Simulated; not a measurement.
# How settings change the result for twisted h-SiC/h-AlN monolayer on bilayer, 46.83° (114 atoms), part 2 of 2

One fixed geometry of twisted h-SiC/h-AlN monolayer on bilayer, 46.83° (114 atoms) is solved on a ladder of settings. A setting counts as converged where the r.m.s. difference of forces stays under 1 % of the r.m.s. force.

Kohn-Sham DFT, PBE+D3(BJ), PAW (set soft_2), plane waves.

The cell: 38 Si, 38 C, 19 Al and 19 N. Beside vacuum, support functions can miss their usual error bounds without a warning. Only the Γ point is sampled, in a cell whose shortest periodic width is 12 Å.

So far. Step 9 (Own harder PAW set (900 eV)): Forces differ from the reference by 0.77 meV/Å r.m.s., 0.24 % of their size. It took 1.9 min and 12 cycles; the reference's time can't be set against it, since the two runs asked for unlike analyses. Step 10 (Functional revPBE+D3(BJ)): Forces differ from the reference by 31 meV/Å r.m.s., 9.5 % of their size; the gap by +0.015 eV.

## 11. What each setting buys

Each row is set against the plane-wave reference (Kohn-Sham DFT, PBE+D3(BJ), PAW (set soft_2), plane waves; r.m.s. force component 0.323 eV/Å). Energies are set beside the reference only for runs with its functional, potentials and electron count. Times are for 8 threads of Arm Neoverse V2, shared host. The reference's time includes ELF and grids, which some other runs skip.

| run | Δ force, r.m.s. (meV/Å) | share of r.m.s. force (%) | Δ energy (meV/atom) | Δ gap (eV) | cycles | time | host memory (GiB) |
| --- | --- | --- | --- | --- | --- | --- | --- |
| reference | - | - | - | - | 9 | 26 s | 3.3 |
| functional r2SCAN+D3(BJ) (500 eV) | 35.8 | 11.1 | - | 0.301 | 9 | 60 s | 7.9 |
| support functions medium | 0.229 | 0.0709 | -2.18 | 1.0e-4 | 15 | 2.7 min | 5.8 |
| rPW86 exchange with PBE correlation+rVV10 | 63.0 | 19.5 | - | 0.0085 | 9 | 39 s | 4.5 |
| isolated slab (cell lengthened by the program) | 7.51 | 2.32 | 0.787 | -0.0275 | 9 | 59 s | 6.2 |
| cutoff 200 eV | 33.4 | 10.3 | 1178 | -0.0857 | 11 | 12 s | 1.3 |
| cutoff 350 eV | 1.81 | 0.560 | 20.2 | -2.0e-4 | 9 | 21 s | 2.7 |
| own harder PAW set (900 eV) | 0.772 | 0.239 | - | -0.003 | 12 | 1.9 min | 10 |
| functional revPBE+D3(BJ) | 30.7 | 9.49 | - | 0.0148 | 9 | 25 s | 3.3 |

## 12. The reference in detail

The comparisons rest on this run, so its electronic structure is set out here.

Length of the force by element:

| element | coordination | atoms | mean length of the force (eV/Å) | spread | least | most |
| --- | --- | --- | --- | --- | --- | --- |
| Al | all | 19 | 0.489 | 0.191 | 0.0831 | 0.860 |
| C | all | 38 | 0.522 | 0.253 | 0.0906 | 1.07 |
| N | all | 19 | 0.516 | 0.195 | 0.165 | 0.958 |
| Si | all | 38 | 0.515 | 0.219 | 0.136 | 1.07 |

Löwdin charges by element (they lack the spilled electrons, 0.045 e an atom on average):

| element | coordination | atoms | mean charge (e) | spread | least | most |
| --- | --- | --- | --- | --- | --- | --- |
| Al | all | 19 | 1.15 | 0.0038 | 1.14 | 1.16 |
| C | all | 38 | -0.992 | 0.0077 | -1.01 | -0.974 |
| N | all | 19 | -1.09 | 0.0034 | -1.10 | -1.08 |
| Si | all | 38 | 1.09 | 0.0168 | 1.06 | 1.12 |

By region:

| region | atoms | mean length of the force (eV/Å) |
| --- | --- | --- |
| layer 1 | 38 | 0.507 |
| layer 2 | 38 | 0.53 |
| layer 3 | 38 | 0.502 |

States in the cell by windows of 1 eV, zero at the Fermi level; the larger projections on atomic orbitals stand beside the total:

| from (eV) | to (eV) | total | layer 1 | C p | layer 2 | layer 3 | Si p | N p |
| --- | --- | --- | --- | --- | --- | --- | --- | --- |
| -17 | -16 | 0.0 | 0.0 | 0.0 | 0.0 | 0.0 | 0.0 | 0.0 |
| -16 | -15 | 3.7 | 1.6 | 0.0 | 0.4 | 1.6 | 0.0 | 0.0 |
| -15 | -14 | 28.6 | 10.5 | 0.7 | 4.2 | 13.6 | 2.4 | 0.1 |
| -14 | -13 | 37.3 | 4.9 | 0.8 | 9.6 | 22.6 | 2.9 | 0.1 |
| -13 | -12 | 33.0 | 19.7 | 1.8 | 12.9 | 0.1 | 9.7 | 0.0 |
| -12 | -11 | 11.4 | 0.9 | 0.5 | 10.4 | 0.0 | 3.7 | 0.0 |
| -11 | -9 | 0.0 | 0.0 | 0.0 | 0.0 | 0.0 | 0.0 | 0.0 |
| -9 | -8 | 44.5 | 23.6 | 22.3 | 20.6 | 0.1 | 6.0 | 0.0 |
| -8 | -7 | 3.5 | 0.3 | 1.7 | 3.1 | 0.0 | 0.5 | 0.0 |
| -7 | -6 | 14.9 | 11.8 | 7.7 | 1.8 | 1.1 | 5.2 | 0.7 |
| -6 | -5 | 68.0 | 18.5 | 25.0 | 25.5 | 23.4 | 12.9 | 15.8 |
| -5 | -4 | 43.3 | 17.9 | 19.1 | 11.0 | 14.0 | 8.8 | 10.3 |
| -4 | -3 | 61.6 | 19.2 | 28.9 | 24.2 | 17.5 | 13.8 | 12.5 |
| -3 | -2 | 70.8 | 15.0 | 21.9 | 14.7 | 40.0 | 7.7 | 33.6 |
| -2 | -1 | 35.1 | 5.8 | 15.3 | 11.6 | 16.6 | 2.2 | 15.4 |
| -1 | 0 | 0.4 | 0.1 | 0.2 | 0.2 | 0.2 | 0.0 | 0.2 |
| 0 | 1 | 0.2 | 0.1 | 0.0 | 0.0 | 0.0 | 0.1 | 0.0 |
| 1 | 2 | 34.1 | 17.9 | 5.6 | 11.2 | 2.1 | 22.2 | 0.4 |
| 2 | 3 | 43.3 | 16.4 | 5.7 | 13.6 | 4.6 | 13.3 | 0.7 |
| 3 | 4 | 29.7 | 5.9 | 3.7 | 9.4 | 6.9 | 4.9 | 1.4 |
| 4 | 5 | 82.2 | 20.7 | 10.8 | 14.0 | 27.7 | 12.0 | 3.4 |

The levels nearest the highest filled one (over half full), pooled over k-points and spins:

| level less the highest filled one (eV) | occupation |
| --- | --- |
| -0.105 | 2 |
| -0.0941 | 2 |
| -0.065 | 2 |
| -0.0603 | 2 |
| -0.0178 | 2 |
| 0 | 2 |
| 2.35 | 0 |
| 2.37 | 0 |
| 2.37 | 0 |
| 2.38 | 0 |
| 2.41 | 0 |
| 2.42 | 0 |

Planar average of the electrostatic potential energy along the normal, with the Fermi level as zero, after a running mean with a triangular window 4 Å wide at its base:

| height (Å) | potential energy (eV) |
| --- | --- |
| 0.0 | 3.76 |
| 0.6 | 3.73 |
| 1.0 | 3.71 |
| 1.6 | 3.69 |
| 2.1 | 3.66 |
| 2.7 | 3.59 |
| 3.1 | 3.45 |
| 3.7 | 2.66 |
| 4.2 | 0.98 |
| 4.8 | -2.63 |
| 5.2 | -5.53 |
| 5.8 | -8.35 |
| 6.4 | -7.86 |
| 6.8 | -5.94 |
| 7.4 | -4.22 |
| 7.9 | -4.32 |
| 8.5 | -6.23 |
| 8.9 | -7.92 |
| 9.5 | -7.65 |
| 10.0 | -5.57 |
| 10.6 | -2.73 |
| 11.0 | -1.66 |
| 11.6 | -2.28 |
| 12.0 | -3.65 |
| 12.6 | -4.51 |
| 13.2 | -3.08 |
| 13.7 | -1.15 |
| 14.3 | 1.46 |
| 14.7 | 2.87 |
| 15.3 | 3.68 |
| 15.8 | 3.82 |
| 16.4 | 3.85 |
| 16.8 | 3.84 |
| 17.4 | 3.81 |
| 17.8 | 3.79 |
| 18.4 | 3.77 |

Electrostatic potential energy in the ca plane at fractional y = 0.017, with atoms of C and Si and Al and N within 0.2 Å of it. With pseudopotentials it is smooth inside the atoms' cores, unlike the true potential.

Ten even steps from '0' (-30 eV) to '9' (6 eV), each cell a mean:
```
99999999999998889999722799999999999999999999
99999999999975357999888899999668999999999999
99999999999850005899988999995004999999999999
99999999999861026899988999997116999999999999
99999999999987678999866899987557899999999999
99999999999986479998511589874554799999999999
99999999999986468998511589974554799999999999
99999999999985468999877899997667999999999999
99999999999986568999988999999999999999999999
99999999999998789999866899999889999999999999
99999999999997579998511589998778999999999999
99999999999986468998511589998668999999999999
99999999999987678999877899998558999999999999
99999999999998889999733799999889999999999999
99999999999999899999711799998768999999999999
99999999999987678999877899997557899999999999
99999999999851016899988999998668999999999999
99999999999840004899999999998558999999999999
99999999999973237999877899999778999999999999
99999999999984248997300379986446899999999999
99999999999970018996100168974554799999999999
99999999999985358998411489986446899999999999
99999999999998889999744799999888999999999999
99999999999999999999400599999999999999999999
```
Columns run along c (18.6 Å; values clipped at the 3rd and 97th percentile), rows up along a (13.6 Å). Atoms in or near the plane, at fractional coordinates: C at (0.32, 0.14), C at (0.49, 0.00), Si at (0.49, 0.14), Al at (0.68, 0.76), N at (0.68, 0.88).

ELF in the ca plane at fractional y = 0.017, with atoms of C and Si and Al and N within 0.2 Å of it. It is the smooth field of the valence electrons, not physical close to the nuclei.

Values, 13 rows by 16 columns, each cell a mean:
```
0.00 0.00 0.00 0.05 0.30 0.38 0.16 0.61 0.61 0.14 0.46 0.44 0.12 0.01 0.00 0.00
0.00 0.00 0.00 0.10 0.46 0.42 0.21 0.17 0.16 0.18 0.64 0.68 0.31 0.02 0.00 0.00
0.00 0.00 0.00 0.11 0.56 0.69 0.21 0.62 0.63 0.18 0.54 0.55 0.16 0.01 0.00 0.00
0.00 0.00 0.01 0.18 0.72 0.83 0.28 0.45 0.48 0.15 0.16 0.17 0.07 0.00 0.00 0.00
0.00 0.00 0.00 0.07 0.41 0.49 0.15 0.55 0.56 0.10 0.27 0.24 0.05 0.00 0.00 0.00
0.00 0.00 0.00 0.12 0.55 0.68 0.23 0.72 0.73 0.15 0.33 0.31 0.07 0.00 0.00 0.00
0.00 0.00 0.00 0.14 0.64 0.79 0.25 0.50 0.50 0.18 0.78 0.75 0.23 0.01 0.00 0.00
0.00 0.00 0.00 0.02 0.15 0.20 0.13 0.70 0.70 0.17 0.45 0.43 0.10 0.01 0.00 0.00
0.00 0.00 0.00 0.07 0.41 0.49 0.17 0.53 0.54 0.15 0.54 0.52 0.14 0.01 0.00 0.00
0.00 0.00 0.00 0.12 0.47 0.40 0.22 0.10 0.09 0.14 0.76 0.72 0.22 0.01 0.00 0.00
0.00 0.00 0.01 0.20 0.71 0.74 0.30 0.30 0.32 0.14 0.34 0.33 0.09 0.00 0.00 0.00
0.00 0.00 0.01 0.19 0.62 0.57 0.28 0.54 0.56 0.18 0.28 0.30 0.09 0.00 0.00 0.00
0.00 0.00 0.00 0.02 0.14 0.19 0.15 0.67 0.68 0.16 0.13 0.13 0.03 0.00 0.00 0.00
```
Columns run along c (18.6 Å), rows up along a (13.6 Å). Atoms in or near the plane, at fractional coordinates: C at (0.32, 0.14), C at (0.49, 0.00), Si at (0.49, 0.14), Al at (0.68, 0.76), N at (0.68, 0.88).

Mean Löwdin charges: Al +1.15, C -0.99, N -1.09, Si +1.09 e (they miss 1.1 % of the electrons, so they add up to more than the cell's charge). The potential slopes across the vacuum by 0.044 eV/Å: the slab bears a dipole, and with periodic images along the normal there is no flat vacuum level to read.

## 13. Local order

These statistics describe the geometry on which the runs were made.

Normalised to the volume that the atoms fill. g(r), total and by pair (bins of 0.2 Å):

| r (Å) | total | C-C | C-Si | C-Al | C-N | Si-Si | Si-Al |
| --- | --- | --- | --- | --- | --- | --- | --- |
| 1.70 | 2.35 | 0.00 | 7.35 | 0.00 | 0.00 | 0.00 | 0.00 |
| 1.90 | 2.10 | 0.00 | 6.05 | 0.00 | 0.00 | 0.00 | 0.00 |
| 2.10 | 0.00 | 0.00 | 0.00 | 0.00 | 0.00 | 0.00 | 0.00 |
| 2.30 | 0.00 | 0.00 | 0.00 | 0.00 | 0.00 | 0.00 | 0.00 |
| 2.50 | 0.00 | 0.00 | 0.00 | 0.00 | 0.00 | 0.00 | 0.00 |
| 2.70 | 0.00 | 0.00 | 0.00 | 0.00 | 0.00 | 0.00 | 0.00 |
| 2.90 | 0.00 | 0.00 | 0.00 | 0.00 | 0.00 | 0.00 | 0.00 |
| 3.10 | 3.07 | 8.91 | 0.45 | 0.00 | 0.00 | 8.88 | 0.00 |
| 3.30 | 0.07 | 0.00 | 0.26 | 0.00 | 0.00 | 0.00 | 0.07 |
| 3.50 | 0.97 | 0.00 | 2.02 | 0.74 | 0.74 | 0.00 | 0.68 |
| 3.70 | 1.75 | 3.23 | 2.94 | 0.50 | 0.49 | 3.21 | 0.49 |
| 3.90 | 0.22 | 0.00 | 0.00 | 0.45 | 0.46 | 0.00 | 0.45 |
| 4.10 | 0.23 | 0.00 | 0.00 | 0.60 | 0.59 | 0.00 | 0.55 |
| 4.30 | 0.23 | 0.00 | 0.00 | 0.45 | 0.45 | 0.00 | 0.50 |
| 4.50 | 0.72 | 0.00 | 2.17 | 0.57 | 0.57 | 0.00 | 0.57 |
| 4.70 | 1.68 | 0.77 | 4.05 | 0.44 | 0.44 | 0.43 | 0.51 |
| 4.90 | 0.63 | 1.11 | 0.70 | 0.53 | 0.44 | 1.44 | 0.53 |
| 5.10 | 0.16 | 0.00 | 0.00 | 0.32 | 0.32 | 0.00 | 0.26 |
| 5.30 | 0.86 | 1.95 | 0.00 | 0.48 | 0.57 | 1.97 | 0.49 |
| 5.50 | 0.51 | 1.03 | 0.00 | 0.33 | 0.33 | 1.00 | 0.33 |
| 5.70 | 1.05 | 2.64 | 1.31 | 0.35 | 0.35 | 2.64 | 0.35 |
| 5.90 | 0.14 | 0.00 | 0.00 | 0.40 | 0.40 | 0.00 | 0.40 |
| 6.10 | 0.19 | 0.04 | 0.00 | 0.37 | 0.33 | 0.00 | 0.37 |
| 6.30 | 1.14 | 2.19 | 1.10 | 0.40 | 0.42 | 2.23 | 0.36 |
| 6.50 | 0.81 | 0.00 | 2.06 | 0.22 | 0.27 | 0.00 | 0.31 |
| 6.70 | 0.31 | 0.00 | 0.00 | 0.71 | 0.64 | 0.00 | 0.63 |
| 6.90 | 0.39 | 0.00 | 0.49 | 0.71 | 0.67 | 0.00 | 0.69 |
| 7.10 | 0.55 | 0.07 | 1.02 | 0.47 | 0.54 | 0.06 | 0.53 |

Bonds by pair of elements; cutoffs follow the first minimum of g(r), held within bounds set by covalent radii, and pairs that aren't listed don't count as bonded (cutoffs were set anew for this text, so counts can differ from the run's own analysis):

| pair A-B | cutoff (Å) | bonds | mean length (Å) | spread (Å) | shortest (Å) | B about A | A about B |
| --- | --- | --- | --- | --- | --- | --- | --- |
| C-Si | 2.23 | 114 | 1.80 | 0.014 | 1.76 | 3 | 3 |
| Al-N | 2.23 | 57 | 1.80 | 0.013 | 1.77 | 3 | 3 |

How many atoms have how many bonded neighbours:

| element | mean | 3 |
| --- | --- | --- |
| Al | 3 | 19 |
| C | 3 | 38 |
| N | 3 | 19 |
| Si | 3 | 38 |

Bond angles, per cent of each kind in bins of 5°:

| angle (°) | Si-C-Si | C-Si-C | N-Al-N | Al-N-Al |
| --- | --- | --- | --- | --- |
| 115–120 | 49.1 | 50.0 | 49.1 | 49.1 |
| 120–125 | 50.9 | 50.0 | 50.9 | 50.9 |

Bond angles (no mean is given where the spread exceeds 20°):

| angle | count | mean (°) | spread (°) |
| --- | --- | --- | --- |
| Si-C-Si | 114 | 120 | 0.6 |
| C-Si-C | 114 | 120 | 0.6 |
| N-Al-N | 57 | 120 | 0.7 |
| Al-N-Al | 57 | 120 | 0.6 |

With the cutoffs above, all Al atoms have 3, all C atoms have 3, all N atoms have 3 and all Si atoms have 3 bonded neighbours. The Si-C-Si angle averages 120° with a spread of 0.6°.

Local excerpt of 13 atoms (numbers count through the whole input) about Si71, which bears the longest force; x, y, z are measured from there.

| atom | x | y | z | distance (Å) | bonds | Löwdin charge (e) | Fx | Fy | Fz (eV/Å) |
| --- | --- | --- | --- | --- | --- | --- | --- | --- | --- |
| Si71 | 0.00 | 0.00 | 0.00 | 0.00 | 3 | 1.07 | -0.65 | -0.84 | -0.07 |
| C44 | 0.70 | 1.62 | 0.00 | 1.77 | 3 | -1.00 | -0.09 | 1.00 | 0.10 |
| C72 | 1.05 | -1.47 | 0.00 | 1.81 | 3 | -0.99 | -0.28 | 0.48 | 0.08 |
| C66 | -1.81 | -0.20 | -0.01 | 1.82 | 3 | -0.97 | 0.03 | -0.33 | 0.14 |
| Si41 | 2.47 | 1.86 | -0.01 | 3.09 | 3 | 1.09 | 0.34 | -0.10 | 0.11 |
| Si39 | 2.83 | -1.25 | 0.01 | 3.09 | 3 | 1.07 | 0.41 | 0.29 | -0.12 |
| Si43 | -0.38 | 3.08 | 0.01 | 3.10 | 3 | 1.07 | -0.04 | -0.07 | -0.11 |
| Si69 | 0.34 | -3.11 | -0.01 | 3.13 | 3 | 1.08 | -0.49 | -0.04 | -0.04 |
| Si65 | -2.89 | 1.24 | -0.01 | 3.15 | 3 | 1.07 | 0.22 | -0.41 | 0.00 |
| Si63 | -2.53 | -1.87 | 0.01 | 3.15 | 3 | 1.06 | 0.32 | 0.37 | -0.16 |
| C6 | -0.02 | -0.01 | -3.20 | 3.20 | 3 | -0.98 | 0.01 | 0.04 | -0.09 |
| Al97 | -0.04 | -0.42 | 3.39 | 3.41 | 3 | 1.15 | 0.44 | -0.30 | -0.08 |
| C42 | 3.54 | 0.42 | 0.00 | 3.57 | 3 | -0.99 | -0.14 | -0.52 | 0.13 |

The column of bonds counts only the pairs C-Si within 2.23 Å, Al-N within 2.23 Å; other neighbours, such as metal atoms beside each other in a compound, aren't counted, and periodic images can show an atom twice.

## 14. Outcome

```
free energy per atom                             : -449.4360 eV/atom
r.m.s. force component                           : 0.3231 eV/Å
gap (highest filled to lowest empty level) : 2.353 eV
wall time of the 9 DFT runs                      : 8.6 min
```

In words: Tightening the reference moves its forces by 2.3 % with cutting off the images along the normal, so it isn't converged in the treatment of images. No finished run tests a higher cutoff or a denser k-mesh on its own, so convergence there is open. Of the other numerical variants, support functions medium (0.071 %) and cutoff 350 eV (0.56 %) stay within 1 % of the reference; cutoff 200 eV (10 %) lies over 1 %. Among the changes of functional, dispersion, potentials or spin set against this reference, rPW86 exchange with PBE correlation+rVV10 moves the forces most, by 63 meV/Å r.m.s. (19 %). At 114 atoms the run with support functions medium takes roughly 6.2 times the time of plane waves (whose run also made extra analyses, so the like-for-like ratio is larger), in 15 SCF cycles against 9. Differences between support functions and plane waves include what basis error the plane-wave run still has.

In the run with isolated slab (cell lengthened by the program): the potential stands 5.16 eV above the highest filled level over the upper face and 4.70 eV under the lower one, a reading of the ionisation potential at this level on the run's k-points; the difference is the slab's dipole. In the reference run: filled and empty levels are parted by 2.35 eV at Γ alone; the mesh holds the band edges only if they fold onto it, so the gap at this level can be narrower or closed, while semilocal functionals tend to narrow gaps against experiment. With the cutoffs above, all Al atoms have 3, all C atoms have 3, all N atoms have 3 and all Si atoms have 3 bonded neighbours.

What to keep in mind: The geometry was built by rule, was displaced at random and isn't relaxed at this level: its force components are 0.32 eV/Å r.m.s. The slab bears a dipole and has periodic images along its normal, so a spurious field crosses the vacuum.

[Logs are printed without paths, hosts, clocks, repeated set-up lines and the standing remarks that a program may print on its own settings, such as how far it seeks lower states.]

[Hosts, paths, dates, database ids (printed as entryN), source tags and the programs' standing remarks are cut or masked in the printed files.]
